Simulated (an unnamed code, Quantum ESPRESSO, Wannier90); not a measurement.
# Ballistic channels from Wannier functions: straight Al chain, spacing 2.23 Å, part 2 of 5

How many channels does the wire offer, and does a small Wannier basis get them right? The wire: straight Al chain, spacing 2.23 Å.

Quantum ESPRESSO 7.5 and Wannier90 3.1.0; plane-wave DFT, PBE, GBRV ultrasoft pseudopotentials; cross-check by the unnamed code with PAW datasets.

So far. Step 2 (SCF with pw.x): The run needed 9 iterations to bring the estimated error under 1e-07 Ry.

## Step 4: Neighbour list from wannier90 -pp

Level of this step: maximally localised Wannier functions and ballistic conductance; plane-wave DFT, PBE, GBRV ultrasoft pseudopotentials (Wannier90).

The .win file sets projections and windows: states in the frozen window are kept exactly, the outer window gives room to disentangle.

File wan.win:

```
num_wann = 4
num_bands = 11
num_iter = 200
num_print_cycles = 20
conv_tol = 1e-8
conv_window = 5
guiding_centres = true
dis_num_iter = 1500
dis_conv_tol = 1e-8
dis_win_min = -13.8509
dis_win_max = 6.1491
dis_froz_max = -1.3509
search_shells = 120
fermi_energy = -2.8509

transport = true
transport_mode = bulk
one_dim_axis = z
dist_cutoff = 17.76
dist_cutoff_mode = one_dim
tran_win_min = -4.0
tran_win_max = 2.0
tran_energy_step = 0.02

bands_plot = true
bands_num_points = 96
begin kpoint_path
G 0.0 0.0 0.0 Z 0.0 0.0 0.5
end kpoint_path

begin projections
Al:s;p
end projections

begin unit_cell_cart
ang
  8.0000000000 0.0000000000 0.0000000000
  0.0000000000 8.0000000000 0.0000000000
  0.0000000000 0.0000000000 2.2320000000
end unit_cell_cart

begin atoms_frac
  Al 0.0000000000 0.0000000000 0.0000000000
end atoms_frac

mp_grid = 1 1 16
begin kpoints
  0.0 0.0 0.0000000000
  0.0 0.0 0.0625000000
  0.0 0.0 0.1250000000
  0.0 0.0 0.1875000000
  0.0 0.0 0.2500000000
  0.0 0.0 0.3125000000
  0.0 0.0 0.3750000000
  0.0 0.0 0.4375000000
  0.0 0.0 0.5000000000
  0.0 0.0 0.5625000000
  0.0 0.0 0.6250000000
  0.0 0.0 0.6875000000
  0.0 0.0 0.7500000000
  0.0 0.0 0.8125000000
  0.0 0.0 0.8750000000
  0.0 0.0 0.9375000000
end kpoints
```

Started as:

```console
$ OMP_NUM_THREADS=1 wannier90.x -pp wan > wan.pp.log
```

What it wrote:

```text
+---------------------------------------------------+
             |                                                   |
             |                   WANNIER90                       |
             |                                                   |
             +---------------------------------------------------+
             |                                                   |
             |        Welcome to the Maximally-Localized         |
             |        Generalized Wannier Functions code         |
             |                             |
             |                                                   |
             |                                                   |
             |  Wannier90 Developer Group:                       |
             |    Giovanni Pizzi    (EPFL)                       |
             |    Valerio Vitale    (Cambridge)                  |
             |    David Vanderbilt  (Rutgers University)         |
             |    Nicola Marzari    (EPFL)                       |
             |    Ivo Souza         (Universidad del Pais Vasco) |
             |    Arash A. Mostofi  (Imperial College London)    |
             |    Jonathan R. Yates (University of Oxford)       |
             |                                                   |
             |  For the full list of Wannier90 3.x authors,      |
             |  please check the code documentation and the      |
             |  README on the GitHub page of the code            |
             |                                                   |
             |                                                   |
             |  Please cite                                      |
             |                                                   |
             |  [ref] "Wannier90 as a community code:            |
             |        new features and applications",            |
             |        G. Pizzi et al., J. Phys. Cond. Matt. 32,  |
             |        165902 (2020).                             |
             |            |
             |                                                   |
             |  in any publications arising from the use of      |
             |  this code. For the method please cite            |
             |                                                   |
             |  [ref] "Maximally Localized Generalised Wannier   |
             |         Functions for Composite Energy Bands"     |
             |         N. Marzari and D. Vanderbilt              |
             |         Phys. Rev. B 56 12847 (1997)              |
             |                                                   |
             |  [ref] "Maximally Localized Wannier Functions     |
             |         for Entangled Energy Bands"               |
             |         I. Souza, N. Marzari and D. Vanderbilt    |
             |         Phys. Rev. B 65 035109 (2001)             |
             |                                                   |
             |                                                   |
             | Copyright (c) 1996-2020                           |
             |        The Wannier90 Developer Group and          |
             |        individual contributors                    |
             |                                                   |
             |      Release: 3.1.0        5th March    2020      |
             |                                                   |
             | This program is free software; you can            |
             | redistribute it and/or modify it under the terms  |
             | of the GNU General Public License as published by |
             | the Free Software Foundation; either version 2 of |
             | the License, or (at your option) any later version|
             |                                                   |
             | This program is distributed in the hope that it   |
             | will be useful, but WITHOUT ANY WARRANTY; without |
             | even the implied warranty of MERCHANTABILITY or   |
             | FITNESS FOR A PARTICULAR PURPOSE. See the GNU     |
             | General Public License for more details.          |
             |                                                   |
             | You should have received a copy of the GNU General|
             | Public License along with this program; if not,   |
             | write to the Free Software Foundation, Inc.,      |
             | 675 Mass Ave, Cambridge, MA 02139, USA.           |
             |                                                   |
             +---------------------------------------------------+
[date or host left out]
             +---------------------------------------------------+

 ******************************************************************************
 * -> Using CODATA 2006 constant values                                       *
 *    (                      *
 * -> Using Bohr value from CODATA                                            *
 ******************************************************************************

 Running in serial (with parallel executable)

                                    ------
                                    SYSTEM
                                    ------

                              Lattice Vectors (Ang)
                    a_1     8.000000   0.000000   0.000000
                    a_2     0.000000   8.000000   0.000000
                    a_3     0.000000   0.000000   2.232000

                   Unit Cell Volume:     142.84800  (Ang^3)

                        Reciprocal-Space Vectors (Ang^-1)
                    b_1     0.785398   0.000000   0.000000
                    b_2     0.000000   0.785398   0.000000
                    b_3     0.000000   0.000000   2.815047

 *----------------------------------------------------------------------------*
 |   Site       Fractional Coordinate          Cartesian Coordinate (Ang)     |
 +----------------------------------------------------------------------------+
 | Al   1   0.00000   0.00000   0.00000   |    0.00000   0.00000   0.00000    |
 *----------------------------------------------------------------------------*
                                ------------
                                K-POINT GRID
                                ------------

             Grid size =  1 x  1 x 16      Total points =   16

 *---------------------------------- MAIN ------------------------------------*
 |  Number of Wannier Functions               :                 4             |
 |  Number of Objective Wannier Functions     :                 4             |
[...]
|  Write on-site energies <0n|H|0n> to file  :                 F             |
 |  Use guiding centre to control phases      :                 T             |
 |  Use phases for initial projections        :                 F             |
 |  Iterations before starting guiding centres:                 0             |
 |  Iterations between using guiding centres  :                 1             |
 *----------------------------------------------------------------------------*
 *------------------------------- DISENTANGLE --------------------------------*
 |  Using band disentanglement                :                 T             |
 |  Total number of iterations                :              1500             |
 |  Mixing ratio                              :             0.500             |
 |  Convergence tolerence                     :         1.000E-08             |
 |  Convergence window                        :                 3             |
 *----------------------------------------------------------------------------*
 *-------------------------------- PLOTTING ----------------------------------*
 |  Plotting interpolated bandstructure       :                 T             |
 |   Number of K-path sections                :                 1             |
 |   Divisions along first K-path section     :                96             |
 |   Output format                            :           gnuplot             |
 |   Output mode                              :               s-k             |
 *----------------------------------------------------------------------------*
 |   K-space path sections:                                                   |
 |    From: G       0.000  0.000  0.000     To: Z       0.000  0.000  0.500   |
 *----------------------------------------------------------------------------*
 *------------------------------- TRANSPORT ----------------------------------*
 |  Transport mode                            :              bulk             |
 |   Hamiltonian from external files          :                 F             |
 |   System extended in                       :                 z             |
 |   Centre of the unit cell to which WF are translated (fract. coords):      |
 |                                       0.000000,    0.000000,    0.000000   |
 |  Fermi energy (eV)                         :            -2.851             |
 *----------------------------------------------------------------------------*

 *---------------------------------- K-MESH ----------------------------------*
 +----------------------------------------------------------------------------+
 |                    Distance to Nearest-Neighbour Shells                    |
 |                    ------------------------------------                    |
 |          Shell             Distance (Ang^-1)          Multiplicity         |
 |          -----             -----------------          ------------         |
 |             1                   0.175940                      2            |
 |             2                   0.351881                      2            |
 |             3                   0.527821                      2            |
 |             4                   0.703762                      2            |
 |             5                   0.785398                      4            |
 |             6                   0.804864                      8            |
 |             7                   0.860622                      8            |
 |             8                   0.879702                      2            |
 |             9                   0.946280                      8            |
 |            10                   1.054576                      8            |
 |            11                   1.055643                      2            |
 |            12                   1.110721                      4            |
 |            13                   1.124569                      8            |
 |            14                   1.165127                      8            |
 |            15                   1.179291                      8            |
 |            16                   1.229754                      8            |
[...]
|           113                   2.922557                      8            |
 |           114                   2.940605                      8            |
 |           115                   2.945481                     16            |
 |           116                   2.946245                      8            |
 |           117                   2.965287                     16            |
 |           118                   2.990988                      2            |
 |           119                   3.022157                     16            |
 |           120                   3.025135                     16            |
 +----------------------------------------------------------------------------+
 | The b-vectors are chosen automatically                                     |
 | The following shells are used:   1,  5                                     |
 +----------------------------------------------------------------------------+
 |                        Shell   # Nearest-Neighbours                        |
 |                        -----   --------------------                        |
 |                          1               2                                 |
 |                          5               4                                 |
 +----------------------------------------------------------------------------+
 | Completeness relation is fully satisfied [Eq. (B1), PRB 56, 12847 (1997)]  |
 +----------------------------------------------------------------------------+
 |                  b_k Vectors (Ang^-1) and Weights (Ang^2)                  |
 |                  ----------------------------------------                  |
 |            No.         b_k(x)      b_k(y)      b_k(z)        w_b           |
 |            ---        --------------------------------     --------        |
 |             1         0.000000    0.000000    0.175940    16.152458        |
 |             2         0.000000    0.000000   -0.175940    16.152458        |
 |             3         0.785398    0.000000    0.000000     0.810569        |
 |             4         0.000000    0.785398    0.000000     0.810569        |
 |             5         0.000000   -0.785398    0.000000     0.810569        |
 |             6        -0.785398    0.000000    0.000000     0.810569        |
 +----------------------------------------------------------------------------+
 |                           b_k Directions (Ang^-1)                          |
 |                           -----------------------                          |
 |            No.           x           y           z                         |
 |            ---        --------------------------------                     |
 |             1         0.000000    0.000000    0.175940                     |
 |             2         0.785398    0.000000    0.000000                     |
 |             3         0.000000    0.785398    0.000000                     |
 +----------------------------------------------------------------------------+

 *============================================================================*

 Starting a new Wannier90 calculation ...

 Exiting... wan.nnkp written.
```

Hardware: 1 MPI rank of Arm Neoverse V2, shared host.

## Step 5: Overlaps and projections

pw2wannier90.x computes the overlaps between neighbouring k-points and the projections.

File wan.p2w.in:

```
&inputpp
  prefix = 'nscf'
  outdir = './out'
  seedname = 'wan'
  write_mmn = .true.
  write_amn = .true.
  write_unk = .false.
/
```

Started as:

```console
$ OMP_NUM_THREADS=1 mpirun -n 2 pw2wannier90.x -in wan.p2w.in > wan.p2w.out
```

What it wrote:

```text
[banner, memory and clock lines left out]
Program PW2WANNIER v.7.5 starts

          URL

     Reading nscf_save data

     ./out/nscf.save/

     IMPORTANT: XC functional enforced from input :
     Exchange-correlation= PBE
                           (   1   4   3   4   0   0   0)
     Any further DFT definition will be discarded
     Please, verify this is what you really want

     negative rho (up, down):  8.863E-06 0.000E+00
     Reading collected, re-writing distributed wavefunctions

      Spin CASE ( default = unpolarized )

  Wannier mode is: standalone

  -----------------
  *** Reading nnkp
  -----------------

  Checking info from wannier.nnkp file

  - Real lattice is ok
  - Reciprocal lattice is ok
  - K-points are ok
  - Number of wannier functions is ok (  4)
  - All guiding functions are given

  Projections:
    0.000000    0.000000    0.000000  0  1  1    1.000000
    0.000000    0.000000    0.000000  1  1  1    1.000000
    0.000000    0.000000    0.000000  1  2  1    1.000000
    0.000000    0.000000    0.000000  1  3  1    1.000000

  Reading data about k-point neighbours

  All neighbours are found

  Opening pp-files

  *** Compute  A projections

  Number of local k points =       16
       1       2       3       4       5       6       7       8       9      10
      11      12      13      14      15      16
  AMN calculated

  ---------------
  *** Compute  M
  ---------------

  Number of local k points =       16
       1       2       3       4       5       6       7       8       9      10
      11      12      13      14      15      16
  MMN calculated

  *** Orbital terms are not computed

  *** SHC terms are not computed

  ----------------
  *** Write bands
  ----------------

  *** Plot info is not printed

  *** Parity info is not printed

  ------------
  *** Stop pp
  ------------

     Internal routines:
```

[end of part 2 of 5]

[Logs are printed without paths, hosts, clocks, repeated set-up lines and the standing remarks that a program may print on its own settings, such as how far it seeks lower states.]

[Hosts, paths, dates, database ids (printed as entryN), source tags and the programs' standing remarks are cut or masked in the printed files.]

[Maps of the electrostatic potential energy from the unnamed code leave out the sawtooth potential of an applied field or a dipole correction, so their vacuum need not be flat; planar profiles and work functions include it.]
